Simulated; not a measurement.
# Simulated STM of Ni(110)-(2x1)-Li, hollow site, part 3 of 4

What would an STM show on Ni(110)-(2x1)-Li, hollow site at several biases?

Plane-wave DFT, PBE, built-in PAW (the session's first sound run).

So far, work function, upper face (eV): step 2 (relaxation) 2.78; step 3 (band densities for the images) 2.79.

## 4. Another functional: hamiltonian.xc = "lda"

This step: plane-wave DFT, LDA, built-in PAW; Tersoff-Hamann images, but for the change named below.

The geometry is kept and the functional is LDA; other changes against the main runs: but for the change named below files.

The input, input.yaml:

```yaml
crystal:
  lattice:
    - [3.52, 0.0, 0.0]
    - [0.0, 4.9780317396, 0.0]
    - [0.0, 0.0, 23.3773229887]
  atoms:
    - { symbol: Ni, position: [0.0, 0.0, 0.3636002293], spin: 0.7 }
    - { symbol: Ni, position: [0.0, 0.5, 0.3636002293], spin: 0.7 }
    - { symbol: Ni, position: [0.5, 0.25, 0.41683592], spin: 0.7 }
    - { symbol: Ni, position: [0.5, 0.75, 0.41683592], spin: 0.7 }
    - { symbol: Ni, position: [0.0, -8.71839e-05, 0.4681167147], spin: 0.7 }
    - { symbol: Ni, position: [0.0, 0.5000871839, 0.4681167147], spin: 0.7 }
    - { symbol: Ni, position: [0.5, 0.25, 0.5248639271], spin: 0.7 }
    - { symbol: Ni, position: [0.5, 0.75, 0.5250419655], spin: 0.7 }
    - { symbol: Ni, position: [0.0, -0.0014659469, 0.5720348239], spin: 0.7 }
    - { symbol: Ni, position: [0.0, 0.5014659469, 0.5720348239], spin: 0.7 }
    - { symbol: Li, position: [0.5, 0.25, 0.6345630428] }
magnetization:
  spin_polarized: true
kpoints:
  mp_grid: { grid: [18, 12, 1] }
hamiltonian:
  xc: lda
scf:
  occupations: { method: fermi_dirac, width: 0.05 }
  convergence: { dr2_threshold: 1.0e-09 }
  n_extra_bands: 23
efield:
  axis: 3
  dipole_correction: true
  ramp_position: 0.97
  ramp_width: 0.06
output:
  band_densities: [{ e_range: [-0.7, 0] }, { e_range: [0, 0.7] }]
  write_potential: true
  write_density: true
  volumetric_format: npy
```

On the command line:

```console
$ dft run input.yaml --threads 4 --pin off --max-ram 12288MiB --backend cpu --events-out ev --progress --plain --runs-dir out
```

Numbers of over 12 decimals in the logs are rounded to 6 here.

Log:

```text
[...]
Crystal: 11 atoms, lattice volume = 409.633 Å³
Basis set: ecut = 420 eV, 8029 PW (Γ)
Bands: 115, of which v1, the nominal top of the filled ones, is band 92 counted from 1 (91 counted from 0)
Symmetry: 4 space group operations
k-points: 70 of 216
[...]
Starting moments: Σ|m| = 7 μB on 10 of 11 sites
[...]
SCF iter   1: F=—  HF=-57921.099609 eV  |F-HF|=—  |Δ(HF+E_count)|=         —  Δρ=3.61e-2 (↑1.84e-2 ↓3.61e-2)  dr2=1.41e1  dr2_m=1.86e0  M=8.289 μB ∫|m|=8.659 μB  β_m=1.00  ethr=3.10e-3  p=0.000 e·Å  D=4.10e-7 V/Å  ΔV_dip=-0.00 eV  dr2_dipole=2.55e-1  V_vac-E_F(+/−)=7.41/7.41 eV  ⟨swp⟩=10.1  Hψ=83175  notcnv=0  defer=898
[...]
SCF iter  20: F=-57929.819377 eV  HF=-57929.819377 eV  |F-HF|=1.75e-10  |Δ(HF+E_count)|=   1.06e-8  Δρ=7.05e-8 (↑1.70e-8 ↓7.05e-8)  dr2=5.45e-11  dr2_m=4.38e-12  M=6.378 μB ∫|m|=7.129 μB  ethr=1.00e-12  p=0.187 e·Å  D=8.25e-2 V/Å  ΔV_dip=-1.93 eV  dr2_dipole=1.05e-11  V_vac-E_F(+/−)=2.98/4.91 eV  ⟨swp⟩=2.7  Hψ=40469  notcnv=0
SCF 1 converged in 20 iterations: F = -57929.819377 eV  dr2 = 5.45e-11
[...]
SCF converged after 20 iterations
Magnetization: 6.3784 μB (94.6892 up, 88.3108 down)
Absolute magnetization: 7.1351 μB (∫|ρ↑−ρ↓|, with the PAW one-centre terms)
[...]
Per-site moments (μB) at R_I (Å): [(0.788258, 1.007868), (0.788258, 1.007868), (0.667842, 1.017515), (0.663948, 1.017334), (0.681648, 1.002101), (0.681648, 1.002101), (0.577427, 1.000313), (0.626139, 0.996436), (0.609696, 0.996436), (0.609696, 0.996436), (-0.014600, 1.057845)]
Free energy (F): -57929.819377 eV
[...]
Internal energy: -57929.662556 eV  (E = F + TS)
E sigma→0 (E₀):  -57929.740967 eV
Entropy (-TS):   -0.156821 eV (-14.256 meV/atom)
Fermi energy:    2.029537 eV
Dipole field:    D = 0.082542 V/Å  (p = 0.186857 e·Å, saw-weighted, corrected)
Work function:   Φ+ = 2.9785 eV   Φ− = 4.9081 eV
[...]
--- Band table (eV; the first three rows and the last of 140) ---
  k-point 0 ↑: bands = [... 88 lower, 1.4352, 1.4665, 1.5314, 1.5507, 1.6196, 1.6391, 2.7367, 3.1516, ... 19 higher]
  k-point 1 ↑: bands = [... 88 lower, 1.4442, 1.4505, 1.5202, 1.5282, 1.6048, 1.6200, 2.5593, 2.7638, ... 19 higher]
  k-point 2 ↑: bands = [... 88 lower, 1.4067, 1.4614, 1.4702, 1.5230, 1.5638, 1.6184, 2.0521, 2.1955, ... 19 higher]
  k-point 69 ↓: bands = [... 88 lower, 1.8418, 2.0699, 2.0891, 2.2979, 2.4118, 2.5107, 2.5714, 3.1921, ... 19 higher]
--- Band densities, each state counted as filled ---
  window                                       electrons  max residual (eV)  cut levels
  e_range: [-0.7, 0]                6.981481 + 11.050926             3.0e-6           0
  e_range: [0, 0.7]                  1.162037 + 6.875000             4.9e-4           0
```

Run time: 6.4 min. Hardware: 4 threads of Intel Xeon Platinum 8488C (Sapphire Rapids), shared host; peak memory 6 GiB.

Numbers from this step:

| Quantity | Value |
| --- | --- |
| energy at zero smearing | -57929.7410 eV |
| total moment | 6.378 μB |
| work function, upper face | 2.978 eV |
| work function, lower face | 4.908 eV |
| dipole along the normal | 0.1869 e·Å |
| decay constant at -0.7 V | 0.9524 Å⁻¹ |
| decay constant at +0.7 V | 0.9594 Å⁻¹ |
| step between the vacuum levels | -1.930 eV |

Tip height over the top atom over a1 and a2. Constant current at the density 1.282e-04 e/Å^3, sample bias -0.7 V.

Values in Å, 12 rows by 16 columns, each cell a mean:
```
2.98 2.97 2.97 2.96 2.95 2.94 2.92 2.92 2.92 2.92 2.93 2.94 2.95 2.96 2.97 2.97
2.93 2.93 2.92 2.91 2.90 2.89 2.88 2.87 2.87 2.87 2.88 2.89 2.90 2.91 2.92 2.93
2.90 2.90 2.89 2.88 2.87 2.86 2.85 2.84 2.84 2.85 2.85 2.86 2.88 2.89 2.90 2.90
2.91 2.91 2.90 2.90 2.88 2.87 2.86 2.86 2.86 2.86 2.87 2.88 2.89 2.90 2.91 2.91
2.96 2.96 2.95 2.95 2.93 2.92 2.91 2.91 2.91 2.91 2.92 2.93 2.94 2.95 2.96 2.96
3.01 3.01 3.00 3.00 2.98 2.97 2.96 2.96 2.96 2.96 2.97 2.98 2.99 3.00 3.01 3.01
3.07 3.07 3.06 3.05 3.04 3.03 3.02 3.02 3.01 3.02 3.03 3.04 3.05 3.06 3.07 3.07
3.11 3.10 3.10 3.09 3.08 3.06 3.05 3.05 3.05 3.05 3.06 3.07 3.08 3.09 3.10 3.10
3.12 3.12 3.11 3.11 3.09 3.08 3.07 3.06 3.06 3.07 3.07 3.08 3.10 3.11 3.12 3.12
3.12 3.11 3.11 3.10 3.09 3.08 3.06 3.06 3.06 3.06 3.07 3.08 3.09 3.10 3.11 3.11
3.08 3.08 3.07 3.06 3.05 3.04 3.03 3.03 3.02 3.03 3.03 3.04 3.06 3.07 3.08 3.08
3.04 3.04 3.03 3.02 3.01 3.00 2.99 2.98 2.98 2.98 2.99 3.00 3.01 3.02 3.03 3.04
```
Columns: a1 from 0 to 0.958; rows upwards: a2 from 0 to 0.944.

Tip height over the top atom over a1 and a2. Constant current at the density 1.189e-04 e/Å^3, sample bias -0.7 V, tip polarisation 0.4 along the up spin.

Values in Å, 12 rows by 16 columns, each cell a mean:
```
2.97 2.97 2.96 2.96 2.95 2.94 2.93 2.92 2.92 2.92 2.93 2.94 2.95 2.96 2.97 2.97
2.93 2.93 2.92 2.91 2.90 2.89 2.88 2.88 2.87 2.88 2.88 2.89 2.90 2.91 2.92 2.93
2.90 2.90 2.89 2.88 2.87 2.86 2.85 2.85 2.85 2.85 2.86 2.86 2.88 2.88 2.89 2.90
2.91 2.91 2.90 2.89 2.88 2.87 2.86 2.86 2.86 2.86 2.87 2.88 2.89 2.90 2.91 2.91
2.96 2.96 2.95 2.94 2.93 2.92 2.91 2.91 2.91 2.91 2.92 2.93 2.94 2.95 2.95 2.96
3.01 3.01 3.00 3.00 2.98 2.98 2.97 2.96 2.96 2.96 2.97 2.98 2.99 3.00 3.01 3.01
3.07 3.07 3.06 3.05 3.04 3.03 3.02 3.02 3.02 3.02 3.03 3.04 3.05 3.06 3.07 3.07
3.10 3.10 3.10 3.09 3.08 3.07 3.06 3.05 3.05 3.05 3.06 3.07 3.08 3.09 3.10 3.10
3.12 3.12 3.11 3.11 3.09 3.08 3.07 3.07 3.07 3.07 3.08 3.09 3.10 3.11 3.12 3.12
3.12 3.11 3.11 3.10 3.09 3.08 3.07 3.06 3.06 3.06 3.07 3.08 3.09 3.10 3.11 3.11
3.08 3.08 3.07 3.06 3.05 3.04 3.03 3.03 3.03 3.03 3.04 3.05 3.06 3.07 3.08 3.08
3.04 3.04 3.03 3.02 3.01 3.00 2.99 2.98 2.98 2.99 2.99 3.00 3.01 3.02 3.03 3.04
```
Columns: a1 from 0 to 0.958; rows upwards: a2 from 0 to 0.944.

Tip height over the top atom over a1 and a2. Constant current at the density 9.654e-05 e/Å^3, sample bias +0.7 V.

Ten even steps from '0' (2.77 Å) to '9' (3.18 Å):
```
555544443333333334444555
333333222211111222233333
222222111000000011122222
221111100000000000111112
221111100000000000111112
222222111000000011122222
333333222211111222233333
555544443333333334444555
666665555444444455556666
777777666655555666677777
888888777666666677788888
999998887777777778889999
999999888777777788899999
999999888777777788899999
999998887777777778889999
888888777666666677788888
777777666655555666677777
666665555444444455556666
```
Columns: a1 from 0 to 0.958; rows upwards: a2 from 0 to 0.944.

Tip height over the top atom over a1 and a2. Constant current at the density 8.138e-05 e/Å^3, sample bias +0.7 V, tip polarisation 0.4 along the up spin.

Ten even steps from '0' (2.77 Å) to '9' (3.18 Å):
```
555544433332223333444555
433333222211111222233333
222222111000000011122222
222111100000000000111122
222111100000000000111122
222222111000000011122222
433333222211111222233333
555544433332223333444555
666665554444444445556666
777777666555555566677777
888888776666666667788888
999998877766666777889999
999999887777677778899999
999999887777677778899999
999998877766666777889999
888888776666666667788888
777777666555555566677777
666665554444444445556666
```
Columns: a1 from 0 to 0.958; rows upwards: a2 from 0 to 0.944.

The work function comes to 2.98 eV, +0.19 eV from the first level.

## 5. Another functional: hamiltonian.xc = "rpbe"

This step: plane-wave DFT, RPBE, built-in PAW; Tersoff-Hamann images, but for the change named below.

The geometry is kept and the functional is RPBE; other changes against the main runs: but for the change named below files.

Changes to input.yaml since step 4:

```diff
@@ -22,3 +22,3 @@
 hamiltonian:
-  xc: lda
+  xc: rpbe
 scf:
```

Log:

```text
[...]
Crystal: 11 atoms, lattice volume = 409.633 Å³
Basis set: ecut = 420 eV, 8029 PW (Γ)
Bands: 115, of which v1, the nominal top of the filled ones, is band 92 counted from 1 (91 counted from 0)
Symmetry: 4 space group operations
k-points: 70 of 216
[...]
Starting moments: Σ|m| = 7 μB on 10 of 11 sites
[...]
SCF iter   1: F=—  HF=-58639.588765 eV  |F-HF|=—  |Δ(HF+E_count)|=         —  Δρ=2.92e-2 (↑2.36e-2 ↓2.92e-2)  dr2=1.29e1  dr2_m=1.99e0  M=8.350 μB ∫|m|=8.780 μB  β_m=1.00  ethr=3.10e-3  p=0.000 e·Å  D=4.10e-7 V/Å  ΔV_dip=-0.00 eV  dr2_dipole=2.98e-1  V_vac-E_F(+/−)=7.03/7.03 eV  ⟨swp⟩=9.8  Hψ=81826  notcnv=0  defer=849
[...]
SCF iter  19: F=-58649.263014 eV  HF=-58649.263014 eV  |F-HF|=3.71e-10  |Δ(HF+E_count)|=  1.02e-10  Δρ=2.92e-7 (↑1.26e-7 ↓2.92e-7)  dr2=5.74e-10  dr2_m=3.05e-11  M=6.605 μB ∫|m|=7.755 μB  ethr=1.00e-12  p=0.157 e·Å  D=6.94e-2 V/Å  ΔV_dip=-1.62 eV  dr2_dipole=2.96e-11  V_vac-E_F(+/−)=2.70/4.32 eV  ⟨swp⟩=13.8  Hψ=69405  notcnv=0
SCF 1 converged in 19 iterations: F = -58649.263014 eV  dr2 = 5.74e-10
[...]
the search or the solves at the SCF's close seem to have found levels that the self-consistency loop had missed (the run counts 1). By its estimate they hold under 1e-12 electrons; where the run keeps them, the occupations were computed again with them
[...]
SCF converged after 19 iterations
Magnetization: 6.6049 μB (94.8024 up, 88.1976 down)
Absolute magnetization: 7.7624 μB (∫|ρ↑−ρ↓|, with the PAW one-centre terms)
[...]
Per-site moments (μB) at R_I (Å): [(0.819477, 1.007868), (0.819477, 1.007868), (0.708185, 1.017515), (0.700521, 1.017334), (0.719336, 1.002101), (0.719336, 1.002101), (0.626811, 1.000313), (0.666445, 0.996436), (0.652568, 0.996436), (0.652568, 0.996436), (-0.019837, 1.057845)]
Free energy (F): -58649.263014 eV
[...]
Internal energy: -58649.121820 eV  (E = F + TS)
E sigma→0 (E₀):  -58649.192417 eV
Entropy (-TS):   -0.141194 eV (-12.836 meV/atom)
Fermi energy:    2.509523 eV
Dipole field:    D = 0.069435 V/Å  (p = 0.157185 e·Å, saw-weighted, corrected)
Work function:   Φ+ = 2.6968 eV   Φ− = 4.3200 eV
[...]
--- Band table (eV; the first three rows and the last of 140) ---
  k-point 0 ↑: bands = [... 88 lower, 1.8205, 1.8612, 1.9371, 1.9487, 1.9834, 2.0113, 3.1518, 3.5745, ... 19 higher]
  k-point 1 ↑: bands = [... 88 lower, 1.8225, 1.8486, 1.9217, 1.9327, 1.9793, 1.9854, 2.9725, 3.1805, ... 19 higher]
  k-point 2 ↑: bands = [... 88 lower, 1.8198, 1.8413, 1.8680, 1.9225, 1.9396, 1.9867, 2.4604, 2.6308, ... 19 higher]
  k-point 69 ↓: bands = [... 88 lower, 2.3041, 2.6264, 2.6530, 2.7909, 2.8983, 2.9813, 3.0452, 3.6734, ... 19 higher]
--- Band densities, each state counted as filled ---
  window                                       electrons  max residual (eV)  cut levels
  e_range: [-0.7, 0]                4.879630 + 11.143519             4.7e-6           0
  e_range: [0, 0.7]                  1.157407 + 6.902778             4.2e-4           0
```

It took 5.5 min on 4 threads; peak memory 6 GiB.

Numbers from this step:

```
energy at zero smearing        : -58649.1924 eV
total moment                   : 6.605 μB
work function, upper face      : 2.697 eV
work function, lower face      : 4.320 eV
dipole along the normal        : 0.1572 e·Å
decay constant at -0.7 V       : 0.8865 Å⁻¹
decay constant at +0.7 V       : 0.7445 Å⁻¹
step between the vacuum levels : -1.623 eV
```

Tip height over the top atom over a1 and a2. Constant current at the density 1.321e-04 e/Å^3, sample bias -0.7 V.

Ten even steps from '0' (2.80 Å) to '9' (3.15 Å):
```
555544443333333334444555
433333222211111222233333
222222111100000111122222
222111100000000000111122
222111100000000000111122
222222111100000111122222
433333222211111222233333
555544443333333334444555
666665555444444455556666
777777666655555666677777
888888777766666777788888
999998888777777788889999
999999888877777888899999
999999888877777888899999
999998888777777788889999
888888777766666777788888
777777666655555666677777
666665555444444455556666
```
Columns: a1 from 0 to 0.958; rows upwards: a2 from 0 to 0.944.

Tip height over the top atom over a1 and a2. Constant current at the density 1.137e-04 e/Å^3, sample bias -0.7 V, tip polarisation 0.4 along the up spin.

Ten even steps from '0' (2.81 Å) to '9' (3.15 Å):
```
555544443333333334444555
333333222211111222233333
222222111100000111122222
222111100000000000111122
222111100000000000111122
222222111100000111122222
333333222211111222233333
555544443333333334444555
666665555444444455556666
777777666655555666677777
888888777766666777788888
999998888777777788889999
999999888877777888899999
999999888877777888899999
999998888777777788889999
888888777766666777788888
777777666655555666677777
666665555444444455556666
```
Columns: a1 from 0 to 0.958; rows upwards: a2 from 0 to 0.944.

Tip height over the top atom over a1 and a2. Constant current at the density 2.083e-04 e/Å^3, sample bias +0.7 V.

Values in Å, 12 rows by 16 columns, each cell a mean:
```
2.94 2.93 2.93 2.92 2.90 2.89 2.88 2.87 2.87 2.87 2.88 2.89 2.91 2.92 2.93 2.93
2.85 2.85 2.84 2.83 2.81 2.80 2.79 2.78 2.78 2.78 2.79 2.80 2.82 2.83 2.84 2.85
2.79 2.79 2.78 2.77 2.76 2.75 2.73 2.73 2.72 2.73 2.74 2.75 2.76 2.78 2.79 2.79
2.82 2.81 2.81 2.80 2.78 2.77 2.76 2.75 2.75 2.75 2.76 2.77 2.79 2.80 2.81 2.82
2.91 2.91 2.90 2.89 2.88 2.87 2.85 2.85 2.84 2.85 2.86 2.87 2.88 2.90 2.91 2.91
3.01 3.00 3.00 2.99 2.97 2.96 2.95 2.94 2.94 2.94 2.95 2.96 2.98 2.99 3.00 3.00
3.11 3.10 3.10 3.09 3.07 3.06 3.05 3.04 3.04 3.04 3.05 3.06 3.08 3.09 3.10 3.10
3.16 3.16 3.15 3.14 3.13 3.12 3.10 3.10 3.09 3.10 3.11 3.12 3.13 3.14 3.15 3.16
3.19 3.19 3.18 3.17 3.15 3.14 3.13 3.12 3.12 3.13 3.14 3.15 3.16 3.17 3.18 3.19
3.18 3.17 3.17 3.16 3.14 3.13 3.12 3.11 3.11 3.11 3.12 3.13 3.15 3.16 3.17 3.17
3.12 3.12 3.11 3.10 3.09 3.08 3.06 3.06 3.06 3.06 3.07 3.08 3.09 3.10 3.12 3.12
3.05 3.05 3.04 3.03 3.02 3.00 2.99 2.98 2.98 2.99 3.00 3.01 3.02 3.03 3.04 3.05
```
Columns: a1 from 0 to 0.958; rows upwards: a2 from 0 to 0.944.

Tip height over the top atom over a1 and a2. Constant current at the density 2.222e-04 e/Å^3, sample bias +0.7 V, tip polarisation 0.4 along the up spin.

Ten even steps from '_' (2.74 Å) to '@' (3.18 Å):
```
================------------------==============
----------::::::::::::::::::::::::::::::--------
::::::..............__________..............::::
..........______________________________........
..........______________________________........
::::::..............__________..............::::
----------::::::::::::::::::::::::::::::--------
================------------------==============
************++++++++++++++++++++++++++**********
##############**********************############
%%%%%%%%%%%%%%%%##################%%%%%%%%%%%%%%
@@@@@@@@@@@@%%%%%%%%%%%%%%%%%%%%%%%%%%@@@@@@@@@@
@@@@@@@@@@@@@@@@%%%%%%%%%%%%%%%%%%@@@@@@@@@@@@@@
@@@@@@@@@@@@@@@@%%%%%%%%%%%%%%%%%%@@@@@@@@@@@@@@
@@@@@@@@@@@@%%%%%%%%%%%%%%%%%%%%%%%%%%@@@@@@@@@@
%%%%%%%%%%%%%%%%##################%%%%%%%%%%%%%%
##############**********************############
************++++++++++++++++++++++++++**********
```
Columns: a1 from 0 to 0.958; rows upwards: a2 from 0 to 0.944.

Site moment by atom:

```
atom  site moment (μB)
 Ni1             0.819
 Ni2             0.819
 Ni3             0.708
 Ni4             0.701
 Ni5             0.719
 Ni6             0.719
 Ni7             0.627
 Ni8             0.666
 Ni9             0.653
Ni10             0.653
Li11            -0.020
```

The work function comes to 2.70 eV, -0.09 eV from the first level.

[end of part 3 of 4]

[Logs are printed without paths, hosts, clocks, repeated set-up lines and the standing remarks that a program may print on its own settings, such as how far it seeks lower states.]

[Hosts, paths, dates, database ids (printed as entryN), source tags and the programs' standing remarks are cut or masked in the printed files.]
